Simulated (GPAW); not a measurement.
# Screening of a field by Sc2CCl2 MXene monolayer, part 2 of 3

How does Sc2CCl2 MXene monolayer screen a perpendicular field?

GPAW 26.7.0; GPAW, PAW setups; layer in a repeated cell with vacuum, relaxation of atoms and in-plane cell (the session's first sound run).

So far, dipole along the normal (e·Å): step 2 (relaxing the atoms) 4.6e-4; step 3 (plane waves, PBE) -1.3e-4.

## (4) Field on

Level of this step: GPAW, PAW setups; slab in vacuum (GPAW).

A uniform field along the normal polarises the slab; the atoms stay fixed, so this is the electronic response alone.

Input file run.py:

```python
import json
import numpy as np
from ase import Atoms
from gpaw import GPAW, PW
from gpaw.external import ConstantElectricField

slab = Atoms(
    ['Cl', 'Sc', 'C', 'Sc', 'Cl'],
    positions=[
        [-0.00000, 1.98702, 9.00000],
        [1.72081, 0.99351, 10.67011],
        [0.00000, 0.00000, 11.90014],
        [-0.00000, 1.98702, 13.13018],
        [1.72081, 0.99351, 14.80029]],
    cell=[[3.44162, -0.0, 0.0], [-1.72081, 2.98053, 0.0], [0.0, 0.0, 23.8003]],
    pbc=[True, True, False])

slab.calc = GPAW(mode=PW(500), xc='PBE', kpts={'size': (12, 12, 1), 'gamma': True},
                 occupations={'name': 'fermi-dirac', 'width': 0.05}, nbands='160%',
                 convergence={'density': 1e-05}, maxiter=200,
                 poissonsolver={'dipolelayer': 'xy'},
                 external=ConstantElectricField(-0.2, [0, 0, 1]),
                 symmetry={'tolerance': 1e-3}, txt='slab.txt')
result = {}
energy = slab.get_potential_energy()
fermi = slab.calc.get_fermi_level()
v = slab.calc.get_electrostatic_potential().mean((0, 1)) - fermi
n = slab.calc.get_pseudo_density().mean((0, 1))
L = slab.cell[2, 2]
z = np.arange(len(v)) * L / len(v)
low, high = slab.positions[:, 2].min(), slab.positions[:, 2].max()
below, above = np.interp([low - 6.8, high + 6.8], z, v)
slopes = [np.interp(x, z, np.gradient(v, z)) for x in (low - 6.8, high + 6.8)]
eps = np.array([[slab.calc.get_eigenvalues(k, s) for k in range(len(slab.calc.get_ibz_k_points()))]
                for s in range(slab.calc.get_number_of_spins())]) - fermi
top, bottom = eps[eps < 0].max(), eps[eps > 0].min()
dipole = slab.get_dipole_moment()[2]
print(f'energy {energy:.4f} eV, Fermi level {fermi:.4f} eV, dipole {dipole:.5f} e A')
print(f'potential 6.8 A off the faces, from the Fermi level: lower {below:.4f} eV, upper {above:.4f} eV')
print(f'slope of the potential there: lower {slopes[0]:.5f}, upper {slopes[1]:.5f} eV/A')
print(f'nearest levels on the mesh: {top:.4f} and {bottom:.4f} eV')
print('magnetic moment', round(slab.get_magnetic_moment(), 3))
result.update(energy=energy, fermi=fermi, dipole=dipole, below=below, above=above, slopes=slopes, edges=[top, bottom],
              z=z.tolist(), v=v.tolist(), n=n.tolist(), positions=slab.positions.tolist(),
              forces=slab.get_forces(apply_constraint=False).tolist(), moments=slab.get_magnetic_moments().tolist())
json.dump(result, open('result.json', 'w'))
```

Command:

```sh
$ OMP_NUM_THREADS=1 OPENBLAS_NUM_THREADS=1 python run.py
```

What it wrote:

```text
energy -29.9958 eV, Fermi level -1.4810 eV, dipole -0.07765 e A
potential 6.8 A off the faces, from the Fermi level: lower 4.8313 eV, upper 6.2010 eV
slope of the potential there: lower 0.00004, upper -0.00005 eV/A
nearest levels on the mesh: -0.4483 and 0.4443 eV
magnetic moment 0.0
```

It took 3.3 min on 1 thread of AMD EPYC 9R14 (Zen 4), shared host; peak memory 0.64 GiB.

This step gave:

- dipole along the normal: -0.07765 e·Å
- levels nearest the Fermi level on the mesh: -0.4483, 0.4443 eV from the Fermi level
- potential below the slab, the applied field's own ramp left out: 4.831 eV from the Fermi level
- potential above the slab, the applied field's own ramp left out: 6.201 eV from the Fermi level

Table of electrostatic potential energy of an electron (without an applied field's), less the Fermi level, planar mean by z:

```
z (Å)  electrostatic potential energy of an electron (without an applied field's), less the Fermi level, planar mean (eV)
  0.0                                                                                                                5.52
  0.5                                                                                                                4.83
  1.0                                                                                                                4.83
  1.5                                                                                                                4.83
  2.0                                                                                                                4.83
  2.5                                                                                                                4.83
  3.0                                                                                                                4.83
  3.5                                                                                                                4.83
  4.0                                                                                                                4.83
  4.5                                                                                                                4.83
  5.0                                                                                                                4.83
  5.5                                                                                                                4.83
  6.0                                                                                                                4.83
  6.5                                                                                                                4.82
  7.0                                                                                                                4.79
  7.5                                                                                                                4.58
  8.0                                                                                                                3.42
  8.5                                                                                                               -2.89
  9.0                                                                                                               -15.7
  9.5                                                                                                               -5.33
 10.0                                                                                                               -4.36
 10.5                                                                                                               -12.0
 11.0                                                                                                               -9.16
 11.5                                                                                                               -4.33
 12.0                                                                                                               -7.54
 12.5                                                                                                               -4.55
 13.0                                                                                                               -11.7
 13.5                                                                                                               -8.37
 14.0                                                                                                               -2.36
 14.5                                                                                                               -9.14
 15.0                                                                                                               -11.0
 15.5                                                                                                                2.05
 16.0                                                                                                                5.44
 16.5                                                                                                                6.06
 17.0                                                                                                                6.17
 17.5                                                                                                                6.20
 18.0                                                                                                                6.20
 18.5                                                                                                                6.20
 19.0                                                                                                                6.20
 19.5                                                                                                                6.20
 20.0                                                                                                                6.20
 20.5                                                                                                                6.20
 21.0                                                                                                                6.20
 21.5                                                                                                                6.20
 22.0                                                                                                                6.20
 22.5                                                                                                                6.20
 23.0                                                                                                                6.20
 23.5                                                                                                                6.06
```

Force by atom:

```
atom  x (eV/Å)  y (eV/Å)  z (eV/Å)    size
 Cl1    0.0000    0.0000    0.0403  0.0403
 Sc2    0.0000    0.0000   -0.0780  0.0780
  C3    0.0000    0.0000    0.0725  0.0725
 Sc4    0.0000    0.0000   -0.0836  0.0836
 Cl5    0.0000    0.0000    0.0479  0.0479
```

The dipole is now -0.0776 e Å, against -1.3e-4 in the run without a field.

## (5) In a field

Changes to run.py since step 4:

```diff
@@ -21,3 +21,3 @@
                  poissonsolver={'dipolelayer': 'xy'},
-                 external=ConstantElectricField(-0.2, [0, 0, 1]),
+                 external=ConstantElectricField(-0.1, [0, 0, 1]),
                  symmetry={'tolerance': 1e-3}, txt='slab.txt')
```

What it wrote:

```text
energy -29.9900 eV, Fermi level -1.4803 eV, dipole -0.03882 e A
potential 6.8 A off the faces, from the Fermi level: lower 5.1727 eV, upper 5.8575 eV
slope of the potential there: lower 0.00004, upper -0.00005 eV/A
nearest levels on the mesh: -0.4483 and 0.4443 eV
magnetic moment 0.0
```

Wall time 3.2 min (1 thread); peak memory 0.64 GiB.

Numbers from this step:

```
dipole along the normal                                         : -0.03882 e·Å
potential below the slab, the applied field's own ramp left out : 5.173 eV from the Fermi level
potential above the slab, the applied field's own ramp left out : 5.857 eV from the Fermi level
```

Electrostatic potential energy of an electron (without an applied field's), less the Fermi level, planar mean against z:

```
z (Å)  electrostatic potential energy of an electron (without an applied field's), less the Fermi level, planar mean (eV)
  0.0                                                                                                                5.52
  0.5                                                                                                                5.17
  1.0                                                                                                                5.17
  1.5                                                                                                                5.17
  2.0                                                                                                                5.17
  2.5                                                                                                                5.17
  3.0                                                                                                                5.17
  3.5                                                                                                                5.17
  4.0                                                                                                                5.17
  4.5                                                                                                                5.17
  5.0                                                                                                                5.17
  5.5                                                                                                                5.17
  6.0                                                                                                                5.17
  6.5                                                                                                                5.16
  7.0                                                                                                                5.13
  7.5                                                                                                                4.92
  8.0                                                                                                                3.74
  8.5                                                                                                               -2.59
  9.0                                                                                                               -15.5
  9.5                                                                                                               -5.12
 10.0                                                                                                               -4.19
 10.5                                                                                                               -11.9
 11.0                                                                                                               -9.07
 11.5                                                                                                               -4.30
 12.0                                                                                                               -7.55
 12.5                                                                                                               -4.61
 13.0                                                                                                               -11.8
 13.5                                                                                                               -8.52
 14.0                                                                                                               -2.55
 14.5                                                                                                               -9.37
 15.0                                                                                                               -11.2
 15.5                                                                                                                1.74
 16.0                                                                                                                5.11
 16.5                                                                                                                5.72
 17.0                                                                                                                5.83
 17.5                                                                                                                5.85
 18.0                                                                                                                5.86
 18.5                                                                                                                5.86
 19.0                                                                                                                5.86
 19.5                                                                                                                5.86
 20.0                                                                                                                5.86
 20.5                                                                                                                5.86
 21.0                                                                                                                5.86
 21.5                                                                                                                5.86
 22.0                                                                                                                5.86
 22.5                                                                                                                5.86
 23.0                                                                                                                5.86
 23.5                                                                                                                5.78
```

The dipole is now -0.0388 e Å, against -1.3e-4 in the run without a field.

[end of part 2 of 3]

[Logs are printed without paths, hosts, clocks, repeated set-up lines and the standing remarks that a program may print on its own settings, such as how far it seeks lower states.]

[Hosts, paths, dates, database ids (printed as entryN), source tags and the programs' standing remarks are cut or masked in the printed files.]
